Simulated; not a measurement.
# Rock-salt BaO, displaced supercell (64 atoms) in motion, part 3 of 3

Aim: follow rock-salt BaO, displaced supercell (64 atoms) for a short time with forces from DFT, then look at structure and electrons in the last frame.

Kohn-Sham DFT, PBE, PAW (set soft_2), plane waves.

The cell: 32 Ba and 32 O. The Brillouin zone is sampled at Γ only, in a cell whose shortest periodic width is 11 Å. No spin–orbit coupling is included.

So far. Step 3 (Dynamics at 300 K): Over the second half of 280 fs the temperature averages 318 K with swings of 18 K r.m.s. The conserved energy stays within 0.013 meV/atom, peak to peak. From first frame to last O has the largest mean square displacement, 0.074 Å² at the end; the farthest move is 0.49 Å. The run spans 0.28 ps, too short for its means to be equilibrium values.

## (5) Single point at the last frame

The last frame is solved again with fuller output, to read the electronic structure of a thermally displaced geometry.

Input file input.yaml:

```yaml
crystal:
  lattice:
    - [11.078, 0.0, 0.0]
    - [0.0, 11.078, 0.0]
    - [0.0, 0.0, 11.078]
  atoms:
    - { symbol: Ba, position: [0.99532, 0.00404, 0.00135] }
    - { symbol: O, position: [0.23605, 0.00788, 0.00089] }
    - { symbol: Ba, position: [0.9907, 0.24881, 0.25909] }
    - { symbol: O, position: [0.23145, 0.24592, 0.25559] }
    [... 54 atom lines left out ...]
    - { symbol: Ba, position: [0.49241, 0.74985, 0.75464] }
    - { symbol: O, position: [0.74732, 0.75076, 0.74514] }
    - { symbol: Ba, position: [0.74931, 0.49859, 0.73804] }
    - { symbol: O, position: [0.48801, 0.5073, 0.73276] }
    - { symbol: Ba, position: [0.74382, 0.75275, 0.49956] }
    - { symbol: O, position: [0.50035, 0.76299, 0.48393] }
kpoints:
  mp_grid: { grid: [1, 1, 1] }
hamiltonian:
  xc: pbe
scf:
  occupations: { method: fermi_dirac, width: 0.025 }
output:
  forces: true
  stress: true
  populations: true
  dos:
    method: { smearing: { sigma: 0.15 } }
    de: 0.1
    projected: { site_lists: { Ba: [Ba], O: [O] } }
  eigenvalues: true
  write_density: true
  write_potential: true
  volumetric_format: npy
  elf: true
```

Launch:

```console
> dft run input.yaml --threads 4 --pin off --max-ram 8192MiB --backend cpu --events-out ev --progress --plain --runs-dir out
```

Numbers of over 12 decimals in the logs are rounded to 6 here.

The log of the run:

```text
[...]
Crystal: 64 atoms, lattice volume = 1359.515 Å³
Basis set: ecut = 420 eV, 26745 PW (Γ), exchange–correlation on 150×150×150 points (8 copies of the dense FFT grid, shifted against one another)
Bands: 320, of which v1, the nominal top of the filled ones, is band 256 counted from 1 (255 counted from 0)
Symmetry: 1 space group operations
[...]
k-points: 1
[...]
SCF iter   1: F=—  HF=-208619.279486 eV  |F-HF|=—  |Δ(HF+E_count)|=         —  Δρ=3.51e-3  dr2=2.06e-1  ethr=1.77e-3  ⟨swp⟩=8.0  Hψ=1535  notcnv=0  defer=44
[...]
SCF iter   8: F=-208619.242613 eV  HF=-208619.242613 eV  |F-HF|=1.60e-8  |Δ(HF+E_count)|=   6.29e-8  Δρ=1.72e-6  dr2=3.43e-8  ethr=1.95e-11  ⟨swp⟩=21.0  Hψ=3222  notcnv=0
SCF 1 converged in 8 iterations: F = -208619.242613 eV  dr2 = 3.43e-8
[...]
SCF converged after 8 iterations
Free energy (F): -208619.242613 eV
[...]
Internal energy: -208619.242613 eV  (E = F + TS)
E sigma→0 (E₀):  -208619.242613 eV
Fermi energy:    9.772882 eV
[...]
--- Forces (eV/Å), atoms counted from 1 ---
  atom   1  Ba    -0.18524087    -0.15004799    -0.06106052
  atom   2  O      0.19188741    -0.00649728     0.28973903
  atom   3  Ba    -0.01542118     0.17158884    -0.44885381
  atom   4  O      0.08811497    -0.23365168    -0.15485502
  atom   5  Ba     0.34759082    -0.24078136    -0.27636138
  atom   6  O      0.46647282     0.11340157     0.40881678
  atom   7  Ba    -0.15400063     0.17551913     0.07216934
  atom   8  O      0.02768644     0.07768108    -0.34701046
  atom   9  Ba     0.36201873    -0.08197677     0.30077709
  atom  10  O     -0.17027407     0.51750445    -0.44180984
  atom  11  Ba     0.76426625    -0.17055702    -0.32552419
  atom  12  O      0.04528990    -0.94737323     0.21588244
  atom  13  Ba    -0.27881185    -0.56171857     0.15952232
  atom  14  O      0.27202521     0.12464837    -0.17309928
[...]
atom  63  Ba     0.81263881    -0.46560036     0.55556848
  atom  64  O      0.20916606     0.00627473     0.20179630
  max |Σ_I F_I| component: 2.99e-5 eV/Å
--- Stress (GPa, compression-positive) ---
        3.009054       0.009648       0.131249
        0.009648       2.732577       0.072953
        0.131249       0.072953       3.085939
  P = ⅓ Tr σ = 2.9425 GPa (29.425 kbar)
--- Band table (eV) ---
[...]
--- Löwdin populations: 64 sites ---
  site symbol       q [e]
     0     Ba      8.2732
     1      O      7.3448
     2     Ba      8.2750
[...]
63      O      7.3557
  spilling = 0.023728 (of n_electrons = 512.000000)
```

Wall time 16 s (4 threads of Arm Neoverse V2, shared host); peak memory 1.5 GiB.

The run gave:

```
free energy                                      : -208619.2426 eV
free energy per atom                             : -3259.6757 eV/atom
SCF cycles                                       : 8
pressure                                         : 2.943 GPa
r.m.s. force component                           : 0.3492 eV/Å
longest force                                    : 1.422 eV/Å
Fermi energy                                     : 9.773 eV
gap (highest filled to lowest empty level) : 1.957 eV
spilling of the projection                       : 0.02373
```

Length of the force by element:

```tsv
element	coordination	atoms	mean length of the force (eV/Å)	spread	least	most
Ba	all	32	0.648	0.297	0.244	1.42
O	all	32	0.430	0.196	0.0623	0.973
```

Density of states as counts of states in windows of 1 eV (from the Fermi level), total and the larger projections:

```tsv
from (eV)	to (eV)	total	O p	Ba p	O s
-18	-17	9.5	0.0	1.2	7.8
-17	-16	53.2	0.0	4.4	44.9
-16	-15	1.3	0.0	0.0	1.1
-15	-14	0.0	0.0	0.0	0.0
-14	-13	4.7	0.3	4.3	0.0
-13	-12	65.7	2.7	61.8	0.9
-12	-11	121.3	1.8	113.1	5.8
-11	-10	0.3	0.0	0.3	0.0
-10	-4	0.0	0.0	0.0	0.0
-4	-3	9.4	7.1	0.1	0.0
-3	-2	87.6	76.1	0.9	0.1
-2	-1	91.2	82.3	4.0	0.0
-1	0	3.9	3.5	0.2	0.0
0	1	1.6	0.1	0.0	0.0
1	2	12.4	0.3	0.0	0.0
2	3	10.3	0.3	0.0	0.4
3	4	59.9	3.2	0.3	0.5
```

The stored curve holds about 448 of the 512 electrons; the rest, give or take the few that broadening carries across the Fermi level, lie in deeper levels below its range.

The levels nearest the highest filled one (over half full), pooled over k-points and spins:

```tsv
level less the highest filled one (eV)	occupation
-0.217	2
-0.182	2
-0.167	2
-0.119	2
-0.0634	2
0	2
1.96	0
2.01	0
2.09	0
2.78	0
2.81	0
2.86	0
```

Electrostatic potential energy in the ac plane at fractional y = 0.493, with atoms of Ba and O within 0.2 Å of it. With pseudopotentials it is smooth inside the atoms' cores, unlike the true potential.

Ten even steps from '_' (-34 eV) to '@' (13 eV), each cell a mean:
```
__..--##@@@@##++##@@@@@@##==..__..::**%%@@%%::..==@@@@%%**::__
--==**%%@@@@@@@@@@@@@@@@%%##++--==**%%@@@@@@%%%%@@@@@@@@%%**==
%%%%%%@@@@@@@@@@@@@@@@@@@@@@%%%%%%%%@@@@@@@@@@@@@@@@@@@@@@%%%%
@@@@@@@@@@%%%%######%%@@@@@@@@@@@@@@@@@@@@%%######%%@@@@@@@@@@
%%@@@@@@%%##==::::==**%%@@@@@@%%@@@@@@@@%%++--::--++%%@@@@@@##
::##@@@@%%==..____..==%%@@%%--..==@@@@@@**::______::**@@@@==..
..##@@@@%%==..____..==##@@##..__::%%@@%%**::______::**@@%%--__
##@@@@@@%%**--::..--**%%@@@@##++##@@@@@@##==::..::==##@@@@%%**
@@@@@@@@@@%%##****##%%@@@@@@@@@@@@@@@@@@%%%%##**##%%%%@@@@@@@@
++**%%@@@@@@@@@@@@@@@@@@@@%%##****##%%@@@@@@@@@@@@@@@@@@%%##**
..::++%%@@@@++==**@@@@@@%%**--....--++%%@@%%++++##@@@@%%**--..
__..--##@@##..__..%%@@@@%%==..____..--##@@++____--@@@@%%==..__
__..==##@@%%==::==@@@@@@%%==..____..==##@@##::::++@@@@%%++::__
--==**%%@@@@@@@@@@@@@@@@%%##==--::==**%%@@@@%%%%@@@@@@@@##++--
##%%%%@@@@@@%%%%%%%%@@@@@@%%%%####%%%%@@@@@@@@@@@@@@@@@@@@%%##
@@@@@@@@%%##++==--++##%%@@@@@@@@@@@@@@@@%%##****##%%@@@@@@@@@@
%%@@@@@@%%++::____..==%%@@@@@@%%@@@@@@%%**--....::++%%@@%%++++
==@@@@@@##--..______--##@@%%--..==@@@@%%==..____..--##@@++____
**@@@@@@%%++::....::++%%@@##..__--%%@@%%++..____..==%%@@##::::
@@@@@@@@@@%%**====**%%@@@@@@##++##@@@@%%##==----==**%%@@@@@@%%
%%@@@@@@@@@@@@%%%%@@@@@@@@@@@@%%%%@@@@@@%%%%####%%%%@@@@@@@@@@
==++##%%@@@@@@%%%%@@@@@@%%##++==++**%%@@@@@@@@@@@@@@@@@@%%##++
__..==##@@%%--..--%%@@@@##==..__..--**%%@@@@##**%%@@@@%%**--..
____::**@@%%..__..##@@@@**::______..++%%@@##::__--@@@@%%++..__
```
Columns run along a (11.1 Å; values clipped at the 3rd and 97th percentile), rows up along c (11.1 Å). Atoms in or near the plane, at fractional coordinates: Ba at (0.00, 0.01), O at (0.23, 0.03), Ba at (0.25, 0.27), O at (0.96, 0.25), Ba at (0.00, 0.50), O at (0.23, 0.51), Ba at (0.25, 0.74), O at (0.98, 0.74), Ba at (0.50, 0.01), O at (0.74, 0.99), Ba at (0.74, 0.25), O at (0.49, 0.23), Ba at (0.51, 0.50), O at (0.74, 0.50) and more.

ELF in the ac plane at fractional y = 0.493, with atoms of Ba and O within 0.2 Å of it. It is the smooth field of the valence electrons, not physical close to the nuclei.

Ten even steps from '_' (0.02) to '@' (0.87), each cell a mean:
```
--##@@++..**@@@@@@##--..**@@##==**@@##..==%%%%##@@%%::::##@@++
@@@@%%--__--++++++--..__--##@@@@@@%%==__::**%%%%%%**::__==%%@@
==--::____________________..--==--::______..::::::..______::--
::::..____::++####**--____..::::::..____..--++++++--____..----
%%##==__::%%@@@@@@@@##::::**%%%%##**::__++@@@@%%@@@@==..++%%%%
%%@@++..==@@%%::::##@@----%%%%##@@%%--..%%@@==..==@@**::##@@##
%%@@**..==@@##....**@@----%%%%**%%%%--..%%@@--__--@@**::##@@**
%%##--__::%%@@%%%%@@%%::::##%%%%%%**::..++@@@@%%@@@@==..++%%%%
::..______::==++++++::__..::----::..____..--++++++--..__..::::
##**==__..--====--::..____::==****++--__..--------..____::++**
##@@%%--::##@@%%@@##==__--%%@@%%%%@@##::--%%@@%%%%**..::##@@##
__++@@==::%%##++%%@@++..++@@%%....**%%--==@@****@@%%..--@@##..
::##@@==::%%@@%%@@%%==__==@@%%----##%%--==@@%%%%@@##..--@@%%--
@@@@##::..++****++==..__::##@@@@@@@@##..::**####**==__..**@@@@
====::____....::::::______..--++++==::____........______..::--
--..____..**%%@@@@@@**..__..::::....____--**####**--__..======
%%**::__++@@%%++==%%@@--..**%%%%##++..::%%@@%%%%@@%%::--%%@@@@
@@%%--..**@@**____**@@----%%%%##@@##::--@@%%::..**@@--==%%##**
@@##--__==@@@@****@@%%::==%%%%**%%%%--::@@%%==--##@@--==%%%%%%
++--..__..==##%%%%##==__--##%%%%%%**::..**@@@@@@@@##..::**####
....______....::::..______..::::::..____..--====--..____......
%%%%**....**##%%##++::__..++######**--____::------::____::**%%
++%%@@==::%%%%##%%@@==..++@@%%++##@@##..::##%%%%%%**....##@@##
__==@@++::%%%%++%%@@==..##@@==__..%%%%::--%%%%##%%%%::::%%%%..
```
Columns run along a (11.1 Å), rows up along c (11.1 Å). Atoms in or near the plane, at fractional coordinates: Ba at (0.00, 0.01), O at (0.23, 0.03), Ba at (0.25, 0.27), O at (0.96, 0.25), Ba at (0.00, 0.50), O at (0.23, 0.51), Ba at (0.25, 0.74), O at (0.98, 0.74), Ba at (0.50, 0.01), O at (0.74, 0.99), Ba at (0.74, 0.25), O at (0.49, 0.23), Ba at (0.51, 0.50), O at (0.74, 0.50) and more.

A closer look about Ba43, which bears the longest force: 10 atoms, nearest first, numbered in the order of the input, with positions taken from that point.

```tsv
atom	x	y	z	distance (Å)	bonds	Fx	Fy	Fz (eV/Å)
Ba43	0.00	0.00	0.00	0.00	6	0.60	1.18	0.52
O46	-0.07	-2.45	-0.17	2.46	6	-0.13	-0.36	-0.19
O44	2.73	0.09	-0.03	2.73	6	-0.06	0.32	-0.50
O40	0.09	0.33	2.73	2.75	6	-0.32	-0.05	-0.06
O48	0.19	0.27	-2.91	2.93	6	-0.25	0.01	-0.09
O12	-2.89	0.46	-0.23	2.94	6	0.05	-0.95	0.22
O62	-0.07	3.03	-0.20	3.04	6	0.03	0.19	-0.22
Ba13	-2.68	-2.45	0.04	3.63	6	-0.28	-0.56	0.16
Ba41	0.10	-2.63	-2.74	3.79	6	-0.40	0.06	-0.09
Ba7	-2.63	0.17	2.81	3.85	6	-0.15	0.18	0.07
```

The column of bonds counts only the pairs Ba-O within 3.62 Å; other neighbours, such as metal atoms beside each other in a compound, aren't counted, and periodic images can show an atom twice.

## (6) Summary of results

```json
{
  "mean temperature, second half": "318.3 K",
  "temperature swing, second half": "17.87 K",
  "mean pressure, second half": "3.523 GPa",
  "slope of the conserved energy against time, by least squares": "-0.0146 meV/atom/ps",
  "free energy per atom": "-3259.6757 eV/atom",
  "density": "5.993 g/cm³",
  "pressure": "2.943 GPa",
  "r.m.s. force component": "0.3492 eV/Å",
  "gap (highest filled to lowest empty level)": "1.957 eV",
  "wall time of the 3 DFT runs": "25 min"
}
```

Over the second half of 280 fs the temperature averages 318 K with swings of 18 K r.m.s. The conserved energy stays within 0.013 meV/atom, peak to peak. The run spans 0.28 ps, too short for its means to be equilibrium values. Counting bonds as in the table, all Ba atoms have 6 and all O atoms have 6 bonded neighbours. The highest filled and lowest empty levels differ by 1.96 eV at Γ alone; the mesh holds the band edges only if they fold onto it, so the gap at this level can be narrower or closed.

What to keep in mind: The pressure of 2.9 GPa is that of one thermal frame at a volume set beforehand, without the kinetic term.

[Logs are printed without paths, hosts, clocks, repeated set-up lines and the standing remarks that a program may print on its own settings, such as how far it seeks lower states.]

[Hosts, paths, dates, database ids (printed as entryN), source tags and the programs' standing remarks are cut or masked in the printed files.]
